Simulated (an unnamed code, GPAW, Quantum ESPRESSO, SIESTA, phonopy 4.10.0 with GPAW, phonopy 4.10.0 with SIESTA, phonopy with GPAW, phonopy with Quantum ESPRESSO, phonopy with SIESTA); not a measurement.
# NaSrH3 (Pm-3m): zone-centre modes from displaced atoms, part 2 of 2

Aim: the zone-centre modes of NaSrH3 (Pm-3m) from the forces on displaced atoms, in more than one program.

Quantum ESPRESSO 7.5; DFT LDA, scalar-relativistic, plane waves, PseudoDojo norm-conserving pseudopotentials (first level; the others are named where they enter).

So far, highest optical zone-centre mode (no LO-TO term) (cm⁻¹): step 5 (from forces to phonons, Quantum ESPRESSO LDA (own cell)) 1290.

The structure was built from a prototype and need not be the compound's stable phase.

## Step 7: Force constants by phonopy, SIESTA LDA TZP

Level of this step: DFT LDA, numerical atomic orbitals (TZP), PseudoDojo norm-conserving pseudopotentials converted to PSML (phonopy 4.10.0 with SIESTA).

phonons.py

```python
import numpy as np
import phonopy

ph = phonopy.load('phonopy_disp.yaml', produce_fc=False, is_nac=False)
f = np.load('forces.npy')
ph.forces = f - f.mean(axis=1, keepdims=True)
ph.produce_force_constants()
ph.symmetrize_force_constants()
ph.run_qpoints([[0, 0, 0]])
print('THz', np.round(ph.qpoints.frequencies[0], 3))
ph.set_irreps([0, 0, 0], degeneracy_tolerance=0.05)
ph.show_irreps()
```

Started as:

```sh
$ python phonons.py
```

The program printed:

```text
THz [-10.042 -10.042 -10.042  -8.031  -8.031  -8.031  -0.     -0.      0.
   6.195   6.195   6.195  45.039  45.039  45.039]

-------------------------------
  Irreducible representations
-------------------------------
q-point: [0. 0. 0.]
Point group: m-3m
Point group at q-point: m-3m

Original rotation matrices:

     1         2         3         4         5         6
 --------  --------  --------  --------  --------  --------
  1  0  0  -1  0  0   0 -1  0   0  1  0  -1  0  0   1  0  0
  0  1  0   0 -1  0   1  0  0  -1  0  0   0 -1  0   0  1  0
  0  0  1   0  0 -1   0  0  1   0  0 -1   0  0  1   0  0 -1

     7         8         9        10        11        12
 --------  --------  --------  --------  --------  --------
  0  1  0   0 -1  0   1  0  0  -1  0  0   0 -1  0   0  1  0
 -1  0  0   1  0  0   0 -1  0   0  1  0  -1  0  0   1  0  0
  0  0  1   0  0 -1   0  0 -1   0  0  1   0  0 -1   0  0  1

    13        14        15        16        17        18
 --------  --------  --------  --------  --------  --------
 -1  0  0   1  0  0   0  1  0   0 -1  0   0  0  1   0  0 -1
  0  1  0   0 -1  0   1  0  0  -1  0  0   1  0  0  -1  0  0
  0  0 -1   0  0  1   0  0 -1   0  0  1   0  1  0   0 -1  0

    19        20        21        22        23        24
 --------  --------  --------  --------  --------  --------
  0  0  1   0  0 -1   0  0  1   0  0 -1   0  0  1   0  0 -1
  0 -1  0   0  1  0  -1  0  0   1  0  0   0  1  0   0 -1  0
  1  0  0  -1  0  0   0 -1  0   0  1  0  -1  0  0   1  0  0

    25        26        27        28        29        30
 --------  --------  --------  --------  --------  --------
  0  0 -1   0  0  1   0  0 -1   0  0  1   0  0 -1   0  0  1
  1  0  0  -1  0  0   0 -1  0   0  1  0  -1  0  0   1  0  0
  0 -1  0   0  1  0  -1  0  0   1  0  0   0  1  0   0 -1  0

    31        32        33        34        35        36
 --------  --------  --------  --------  --------  --------
  0  0 -1   0  0  1   0  1  0   0 -1  0   1  0  0  -1  0  0
[...]
37        38        39        40        41        42
 --------  --------  --------  --------  --------  --------
[...]
43        44        45        46        47        48
 --------  --------  --------  --------  --------  --------
[...]
Transformation matrix:

 1.000  0.000  0.000
 0.000  1.000  0.000
 0.000  0.000  1.000

Rotation matrices after transformation matrix:

     E         i        C4        S4       C4^2       sgh
 --------  --------  --------  --------  --------  --------
[...]
C4        S4       C4^2       sgh       C2        sgd
 --------  --------  --------  --------  --------  --------
[...]
C4^2       sgh       C2        sgd       C3        S6
 --------  --------  --------  --------  --------  --------
[...]
C2        sgd       C3        S6        C4        S4
 --------  --------  --------  --------  --------  --------
[...]
C3        S6        C2        sgd       C3        S6
 --------  --------  --------  --------  --------  --------
[...]
C4        S4        C3        S6        C4        S4
 --------  --------  --------  --------  --------  --------
[...]
0  1  0   0 -1  0   0  0  1   0  0 -1   0  0  1   0  0 -1
  1  0  0  -1  0  0   1  0  0  -1  0  0   0 -1  0   0  1  0

    C3        S6        C2        sgd       C3        S6
 --------  --------  --------  --------  --------  --------
  0 -1  0   0  1  0  -1  0  0   1  0  0   0 -1  0   0  1  0
  0  0  1   0  0 -1   0  0  1   0  0 -1   0  0 -1   0  0  1
 -1  0  0   1  0  0   0  1  0   0 -1  0   1  0  0  -1  0  0

    C2        sgd       C3        S6        C4        S4
 --------  --------  --------  --------  --------  --------
 -1  0  0   1  0  0   0  1  0   0 -1  0   1  0  0  -1  0  0
  0  0 -1   0  0  1   0  0 -1   0  0  1   0  0 -1   0  0  1
  0 -1  0   0  1  0  -1  0  0   1  0  0   0  1  0   0 -1  0

Character table:

  1 ( -10.042): T2u
    ( 3,   0.0) ( 3, 180.0) ( 1, 180.0) ( 1,   0.0) ( 1, 180.0) ( 1,   0.0)
    ( 1, 180.0) ( 1,   0.0) ( 1, 180.0) ( 1,   0.0) ( 1,   0.0) ( 1, 180.0)
    ( 1, 180.0) ( 1,   0.0) ( 1,   0.0) ( 1, 180.0) ( 0,   0.0) ( 0,   0.0)
    ( 1,   0.0) ( 1, 180.0) ( 0,   0.0) ( 0,   0.0) ( 1, 180.0) ( 1,   0.0)
    ( 0,   0.0) ( 0,   0.0) ( 1,   0.0) ( 1, 180.0) ( 0,   0.0) ( 0,   0.0)
    ( 1, 180.0) ( 1,   0.0) ( 0,   0.0) ( 0,   0.0) ( 1, 180.0) ( 1,   0.0)
    ( 0,   0.0) ( 0,   0.0) ( 1,   0.0) ( 1, 180.0) ( 0,   0.0) ( 0,   0.0)
    ( 1,   0.0) ( 1, 180.0) ( 0,   0.0) ( 0,   0.0) ( 1, 180.0) ( 1,   0.0)

  4 (  -8.031): T1u
    ( 3,   0.0) ( 3, 180.0) ( 1,   0.0) ( 1, 180.0) ( 1, 180.0) ( 1,   0.0)
    ( 1,   0.0) ( 1, 180.0) ( 1, 180.0) ( 1,   0.0) ( 1, 180.0) ( 1,   0.0)
    ( 1, 180.0) ( 1,   0.0) ( 1, 180.0) ( 1,   0.0) ( 0,   0.0) ( 0,   0.0)
    ( 1, 180.0) ( 1,   0.0) ( 0,   0.0) ( 0,   0.0) ( 1,   0.0) ( 1, 180.0)
    ( 0,   0.0) ( 0,   0.0) ( 1, 180.0) ( 1,   0.0) ( 0,   0.0) ( 0,   0.0)
    ( 1,   0.0) ( 1, 180.0) ( 0,   0.0) ( 0,   0.0) ( 1,   0.0) ( 1, 180.0)
    ( 0,   0.0) ( 0,   0.0) ( 1, 180.0) ( 1,   0.0) ( 0,   0.0) ( 0,   0.0)
    ( 1, 180.0) ( 1,   0.0) ( 0,   0.0) ( 0,   0.0) ( 1,   0.0) ( 1, 180.0)

  7 (  -0.000): T1u
[...]
10 (   6.195): T1u
[...]
13 (  45.039): T1u
    ( 3,   0.0) ( 3, 180.0) ( 1,   0.0) ( 1, 180.0) ( 1, 180.0) ( 1,   0.0)
    ( 1,   0.0) ( 1, 180.0) ( 1, 180.0) ( 1,   0.0) ( 1, 180.0) ( 1,   0.0)
    ( 1, 180.0) ( 1,   0.0) ( 1, 180.0) ( 1,   0.0) ( 0,   0.0) ( 0,   0.0)
    ( 1, 180.0) ( 1,   0.0) ( 0,   0.0) ( 0,   0.0) ( 1,   0.0) ( 1, 180.0)
    ( 0,   0.0) ( 0,   0.0) ( 1, 180.0) ( 1,   0.0) ( 0,   0.0) ( 0,   0.0)
    ( 1,   0.0) ( 1, 180.0) ( 0,   0.0) ( 0,   0.0) ( 1,   0.0) ( 1, 180.0)
    ( 0,   0.0) ( 0,   0.0) ( 1, 180.0) ( 1,   0.0) ( 0,   0.0) ( 0,   0.0)
    ( 1, 180.0) ( 1,   0.0) ( 0,   0.0) ( 0,   0.0) ( 1,   0.0) ( 1, 180.0)
```

Numbers from this step:

* highest optical zone-centre mode (no LO-TO term): 1502 cm⁻¹
* lowest optical zone-centre mode: -335.0 cm⁻¹

No LO-TO term; unit eigenvectors of the mass-weighted matrix. The modes at Γ (shares of kinetic energy by element, %) (negative means imaginary):

| mode | frequency (cm⁻¹) | symmetry | Na % | Sr % | H % |
| --- | --- | --- | --- | --- | --- |
| 1 | -335.0 | T2u | 0 | 0 | 100 |
| 2 | -335.0 | T2u | 0 | 0 | 100 |
| 3 | -335.0 | T2u | 0 | 0 | 100 |
| 4 | -267.9 | T1u | 32 | 3 | 66 |
| 5 | -267.9 | T1u | 32 | 3 | 66 |
| 6 | -267.9 | T1u | 32 | 3 | 66 |
| 7 | 0.0 | T1u | 20 | 77 | 3 |
| 8 | 0.0 | T1u | 20 | 77 | 3 |
| 9 | 0.0 | T1u | 20 | 77 | 3 |
| 10 | 206.6 | T1u | 48 | 19 | 33 |
| 11 | 206.6 | T1u | 48 | 19 | 33 |
| 12 | 206.6 | T1u | 48 | 19 | 33 |
| 13 | 1502.3 | T1u | 0 | 1 | 99 |
| 14 | 1502.3 | T1u | 0 | 1 | 99 |
| 15 | 1502.3 | T1u | 0 | 1 | 99 |

Displacements in mode 3 (-335.0 cm⁻¹), the largest set to 1:
```
Na1  0.00  0.00  0.00
Sr2  0.00  0.00  0.00
H3   0.00 -0.47  0.00
H4   0.00  0.00  1.00
H5   0.00  0.47 -1.00
```

Displacements in mode 14 (1502.3 cm⁻¹), the largest set to 1:
```
Na1  0.00  0.00  0.00
Sr2  0.00 -0.01  0.00
H3   0.00 -0.03  0.11
H4   0.00  1.00  0.00
H5   0.00 -0.03  0.00
```

The highest optical mode goes from 1290 cm⁻¹ in the first level to 1502 cm⁻¹ in the same cell.

## Step 8: The two compared: Quantum ESPRESSO LDA PseudoDojo 76 (own cell) and SIESTA LDA TZP

Both runs label their modes, so like is set beside like.

Numbers from this step:

```yaml
root_mean_square_difference: 113.4 cm⁻¹
largest_difference: 212.3 cm⁻¹
```

Optical modes, paired by symmetry label. Frequencies side by side, by row:

| q (reciprocal lattice) | mode | Quantum ESPRESSO LDA PseudoDojo 76 (own cell) (cm⁻¹) | SIESTA LDA TZP (cm⁻¹) |
| --- | --- | --- | --- |
| 0 0 0 | 1 | -387 | -335 |
| 0 0 0 | 2 | -387 | -335 |
| 0 0 0 | 3 | -387 | -335 |
| 0 0 0 | 4 | -315.7 | -267.9 |
| 0 0 0 | 5 | -315.7 | -267.9 |
| 0 0 0 | 6 | -315.7 | -267.9 |
| 0 0 0 | 10 | 169.7 | 206.6 |
| 0 0 0 | 11 | 169.7 | 206.6 |
| 0 0 0 | 12 | 169.7 | 206.6 |
| 0 0 0 | 13 | 1290 | 1502 |
| 0 0 0 | 14 | 1290 | 1502 |
| 0 0 0 | 15 | 1290 | 1502 |

The largest difference on the solved modes is 212.3 cm⁻¹, 16 % of the first level's highest frequency, on a mode that goes from 1290 to 1502 cm⁻¹.

## Step 9: Forces on displaced atoms, GPAW LDA dzp

Atomic orbitals (dzp) on a grid make a smaller and less complete basis than plane waves.

This step: DFT LDA, scalar-relativistic, numerical atomic orbitals (dzp), GPAW PAW setups (GPAW 26.7.0).

forces.py

```python
import os
import numpy as np
from ase.io import read, write
from gpaw import GPAW, FermiDirac
from glob import glob
from ase.parallel import parprint, world

def calculator(label):
    return GPAW(mode='lcao', basis='dzp', h=0.14, xc='LDA', kpts={'size': (6, 6, 6), 'gamma': True},
                occupations=FermiDirac(0.01), convergence={'density': 1e-7}, maxiter=200, txt=label + '.txt')

forces = []
for name in sorted(glob('POSCAR-*')):
    atoms = read(name, format='vasp')
    atoms.calc = calculator(name.replace('POSCAR', 'disp'))
    forces.append(atoms.get_forces())
    parprint(name, 'energy', round(atoms.get_potential_energy(), 6), 'eV  largest force', round(float(abs(forces[-1]).max()), 5), 'eV/A', flush=True)
if world.rank == 0:
    np.save('forces.npy', np.array(forces))
```

POSCAR

```
Na Sr H 
 1.0000000000000000
     4.5823277999999990    0.0000000000000000    0.0000000000000000
     0.0000000000000000    4.5823277999999990    0.0000000000000000
     0.0000000000000000    0.0000000000000000    4.5823277999999990
 Na  Sr  H  
   1   1   3
Direct
  0.0000000000000000  0.0000000000000000  0.0000000000000000
  0.5000000000000000  0.5000000000000000  0.5000000000000000
  0.5000000000000000  0.5000000000000000  0.0000000000000000
  0.5000000000000000  0.0000000000000000  0.5000000000000000
  0.0000000000000000  0.5000000000000000  0.5000000000000000
```

displace.py

```python
import phonopy
from phonopy.interface.calculator import read_crystal_structure, write_supercells_with_displacements

cell, info = read_crystal_structure('POSCAR', interface_mode='vasp')
ph = phonopy.Phonopy(cell, supercell_matrix=[1, 1, 1], primitive_matrix='P')
ph.generate_displacements(distance=0.01)
write_supercells_with_displacements('vasp', ph.supercell, ph.supercells_with_displacements)
ph.save('phonopy_disp.yaml')
print(len(ph.supercells_with_displacements), 'displaced supercells of', len(ph.supercell), 'atoms')
```

Started as:

```sh
$ python displace.py
$ mpirun -n 4 gpaw python forces.py
```

The program printed:

```text
POSCAR-001 energy -14.327425 eV  largest force 0.00863 eV/A
POSCAR-002 energy -14.327049 eV  largest force 0.07267 eV/A
POSCAR-003 energy -14.327236 eV  largest force 0.04945 eV/A
```

Numbers from this step:

- net force left over, by displaced cell: 1.40e-4, 0.00305, 0.00569 eV/Å

The largest force components lie between 0.0086 and 0.073 eV/Å.

## Step 10: Force constants by phonopy, GPAW LDA dzp

phonons.py is that of step 7.

Started as:

```sh
$ python phonons.py
```

The program printed:

```text
THz [-6.241 -6.241 -6.241 -0.    -0.    -0.     6.449  6.449  6.449  7.415
  7.415  7.415 40.815 40.815 40.815]

-------------------------------
  Irreducible representations
-------------------------------
q-point: [0. 0. 0.]
Point group: m-3m
Point group at q-point: m-3m

Original rotation matrices:

     1         2         3         4         5         6
 --------  --------  --------  --------  --------  --------
  1  0  0  -1  0  0   0 -1  0   0  1  0  -1  0  0   1  0  0
  0  1  0   0 -1  0   1  0  0  -1  0  0   0 -1  0   0  1  0
  0  0  1   0  0 -1   0  0  1   0  0 -1   0  0  1   0  0 -1

     7         8         9        10        11        12
 --------  --------  --------  --------  --------  --------
[...]
13        14        15        16        17        18
 --------  --------  --------  --------  --------  --------
[...]
37        38        39        40        41        42
[...]
43        44        45        46        47        48
[...]
Transformation matrix:

 1.000  0.000  0.000
 0.000  1.000  0.000
[...]
C2        sgd       C3        S6        C4        S4
[...]
C3        S6        C2        sgd       C3        S6
[...]
C4        S4        C3        S6        C4        S4
[...]
C3        S6        C2        sgd       C3        S6
 --------  --------  --------  --------  --------  --------
[...]
C2        sgd       C3        S6        C4        S4
 --------  --------  --------  --------  --------  --------
[...]
0  0 -1   0  0  1   0  0 -1   0  0  1   0  0 -1   0  0  1
  0 -1  0   0  1  0  -1  0  0   1  0  0   0  1  0   0 -1  0

Character table:

  1 (  -6.241): T1u
    ( 3,   0.0) ( 3, 180.0) ( 1,   0.0) ( 1, 180.0) ( 1, 180.0) ( 1,   0.0)
    ( 1,   0.0) ( 1, 180.0) ( 1, 180.0) ( 1,   0.0) ( 1, 180.0) ( 1,   0.0)
    ( 1, 180.0) ( 1,   0.0) ( 1, 180.0) ( 1,   0.0) ( 0,   0.0) ( 0,   0.0)
[...]
4 (  -0.000): T1u
[...]
7 (   6.449): T2u
[...]
10 (   7.415): T1u
[...]
13 (  40.815): T1u
[...]
( 0,   0.0) ( 0,   0.0) ( 1, 180.0) ( 1,   0.0) ( 0,   0.0) ( 0,   0.0)
    ( 1, 180.0) ( 1,   0.0) ( 0,   0.0) ( 0,   0.0) ( 1,   0.0) ( 1, 180.0)
```

Numbers from this step:

```
highest optical zone-centre mode (no LO-TO term) : 1361 cm⁻¹
lowest optical zone-centre mode                  : -208.2 cm⁻¹
```

No LO-TO term; unit eigenvectors of the mass-weighted matrix. The modes at Γ (shares of kinetic energy by element, %) (negative means imaginary):

| mode | frequency (cm⁻¹) | symmetry | Na % | Sr % | H % |
| --- | --- | --- | --- | --- | --- |
| 1 | -208.2 | T1u | 48 | 6 | 46 |
| 2 | -208.2 | T1u | 48 | 6 | 46 |
| 3 | -208.2 | T1u | 48 | 6 | 46 |
| 4 | 0.0 | T1u | 20 | 77 | 3 |
| 5 | 0.0 | T1u | 20 | 77 | 3 |
| 6 | 0.0 | T1u | 20 | 77 | 3 |
| 7 | 215.1 | T2u | 0 | 0 | 100 |
| 8 | 215.1 | T2u | 0 | 0 | 100 |
| 9 | 215.1 | T2u | 0 | 0 | 100 |
| 10 | 247.3 | T1u | 31 | 16 | 53 |
| 11 | 247.3 | T1u | 31 | 16 | 53 |
| 12 | 247.3 | T1u | 31 | 16 | 53 |
| 13 | 1361.4 | T1u | 0 | 1 | 99 |
| 14 | 1361.4 | T1u | 0 | 1 | 99 |
| 15 | 1361.4 | T1u | 0 | 1 | 99 |

The highest optical mode goes from 1290 cm⁻¹ in the first level to 1361 cm⁻¹ in the same cell.

## Step 11: Side by side: Quantum ESPRESSO LDA PseudoDojo 76 (own cell) and GPAW LDA dzp

Worked out from the results:

```yaml
root_mean_square_difference: 310.3 cm⁻¹
largest_difference: 602.1 cm⁻¹
```

Optical modes, paired by symmetry label. Frequencies side by side, by row:

| q (reciprocal lattice) | mode | Quantum ESPRESSO LDA PseudoDojo 76 (own cell) (cm⁻¹) | GPAW LDA dzp (cm⁻¹) |
| --- | --- | --- | --- |
| 0 0 0 | 1 | -387 | 215.1 |
| 0 0 0 | 2 | -387 | 215.1 |
| 0 0 0 | 3 | -387 | 215.1 |
| 0 0 0 | 4 | -315.7 | -208.2 |
| 0 0 0 | 5 | -315.7 | -208.2 |
| 0 0 0 | 6 | -315.7 | -208.2 |
| 0 0 0 | 10 | 169.7 | 247.3 |
| 0 0 0 | 11 | 169.7 | 247.3 |
| 0 0 0 | 12 | 169.7 | 247.3 |
| 0 0 0 | 13 | 1290 | 1361 |
| 0 0 0 | 14 | 1290 | 1361 |
| 0 0 0 | 15 | 1290 | 1361 |

The largest difference on the solved modes is 602.1 cm⁻¹, 47 % of the first level's highest frequency, on a mode that goes from 387i to 215 cm⁻¹.

## Step 12: All levels side by side

Results are set side by side.

Optical modes at the zone centre, no LO-TO term. Levels:

| level | volume (Å³/atom) | highest (cm⁻¹) | median (cm⁻¹) | lowest optical (cm⁻¹) | imaginary modes |
| --- | --- | --- | --- | --- | --- |
| Quantum ESPRESSO LDA PseudoDojo 76 (own cell) | 19.24 | 1290 | -73 | -387 | 6 |
| SIESTA LDA TZP | 19.24 | 1502 | -30.6 | -335 | 6 |
| GPAW LDA dzp | 19.24 | 1361 | 231.2 | -208.2 | 3 |

The highest mode spans 1290.0 to 1502.3 cm⁻¹ over the rows.

## Step 13: What came out

```
space group after relaxation                                                   : Pm-3m
highest and lowest optical mode, Quantum ESPRESSO LDA PseudoDojo 76 (own cell) : 1290 and -387 cm⁻¹
highest and lowest optical mode, SIESTA LDA TZP                                : 1502 and -335 cm⁻¹
highest and lowest optical mode, GPAW LDA dzp                                  : 1361 and -208 cm⁻¹
highest optical zone-centre mode (no LO-TO term) (first level)                 : 1290 cm⁻¹
```

**Reading.** With Quantum ESPRESSO LDA the optical modes of NaSrH3 at the zone centre run from 387i to 1290 cm⁻¹, so the structure is a saddle point at this level. Without the LO-TO term the highest polar mode is the transverse one. In the first level's cell, SIESTA LDA TZP misses Quantum ESPRESSO LDA PseudoDojo 76 by 8.8 %, and GPAW LDA dzp, the farthest, misses it by 24 % of its highest frequency (root mean square). SIESTA LDA TZP and GPAW LDA dzp stand 22 % apart by the same measure. Imaginary modes count as negative numbers here; near zero a small change of the force constants moves a frequency far, so these shares overstate differences in soft modes and another measure could rank the levels otherwise. Every level has imaginary modes at the zone centre, so this structure is a saddle point. No LO-TO term was added to the displaced-cell results, so polar modes near Γ lack their splitting. These are harmonic frequencies at zero temperature: anharmonic shifts and linewidths and thermal expansion are left out. The unnamed code's run uses PAW files made for PBE under another functional. The structure is a hypothetical one, built on a prototype.

[Host names and launcher messages were left out of these logs when they were recorded.]

[Logs are printed without paths, hosts, clocks, repeated set-up lines and the standing remarks that a program may print on its own settings, such as how far it seeks lower states.]

[Hosts, paths, dates, database ids (printed as entryN), source tags and the programs' standing remarks are cut or masked in the printed files.]
